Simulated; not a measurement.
# 2H-VS2 monolayer: dipole of the cell against applied field, fitted and tested on a withheld row

System: 2H-VS2 monolayer, 2 S and 1 V in the cell. Cell as run: a = 3.172, b = 3.172, c = 20.985 Å, angles 90.0, 90.0, 120.0°, 3 atoms. From the study “2H-VS2 monolayer in a perpendicular field”.

Method: plane-wave DFT, PBE+U-D4, built-in PAW; response to a field along the normal, atoms held. The program's warnings: stability check not made and xc potential rough in thin density. Semilocal functionals give gaps that are too small, and excitons are not included.

Computed values, one withheld:

| applied field (V/Å) | dipole of the cell (e·Å) |
| --- | --- |
| -0.2 | -0.0485 |
| -0.1 | ? |
| 0 | 0.0000 |
| 0.1 | 0.0243 |
| 0.2 | 0.0485 |
| 0.35 | 0.0849 |

Choose a law, fit it, and give the withheld dipole of the cell (applied field = -0.1 V/Å).

**Law.** In a weak field the induced dipole is proportional to the field, so the points should lie on a straight line whose intercept is the permanent dipole. In symbols, p = c0 + c1 F, with dipole of the cell in e·Å.

**Fit.** Least squares on 5 rows: the means are 0.09 for F and 0.02184 for the value; the sums about the means are Sxx = 0.172 and Sxy = 0.041717. So c1 = Sxy/Sxx = 0.242541 and c0 = 0.02184 − c1 × 0.09 = 1.1337e-5.

| applied field (V/Å) | computed | fit | computed − fit |
| --- | --- | --- | --- |
| -0.2 | -0.0485 | -0.04850 | 0.00000 |
| 0 | 0.0000 | 0.00001 | -0.00001 |
| 0.1 | 0.0243 | 0.02427 | 0.00003 |
| 0.2 | 0.0485 | 0.04852 | -0.00002 |
| 0.35 | 0.0849 | 0.08490 | 0.00000 |

The slope, 0.243 e Å²/V, is the response of the cell; times 14.40 eV Å it is a polarisability volume α of 3.49 Å³. Over the cell's area of 8.711 Å², 4πα/A = 5.04 Å, which in a slab model is d (1 − 1/ε).

**Prediction.** At applied field = -0.1 V/Å the law predicts -0.02424 e·Å. The computed value is -0.0243 e·Å, within one unit of its last digit of the prediction. The row lies between fitted rows, so this is an interpolation. The miss is of the size of the rounding of the printed values.

Wall times in the study that this comes from, which may hold more runs than are used here (PBE+U-D4, spin-polarised, VS2, 3 atoms, k-mesh 18×18×1, cutoff 420 eV), all on 2 threads of Arm Neoverse V1, shared host:

| run | runs | wall time |
| --- | --- | --- |
| SCF, bands and DOS | 2 | 44 s to 4.4 min each |
| SCF and bands | 4 | 30 s to 5 min each |

[Hosts, paths, dates, database ids (printed as entryN), source tags and the programs' standing remarks are cut or masked in the printed files.]

[Maps of the electrostatic potential energy from the program leave out the sawtooth potential of an applied field or a dipole correction, so their vacuum need not be flat; planar profiles and work functions include it.]
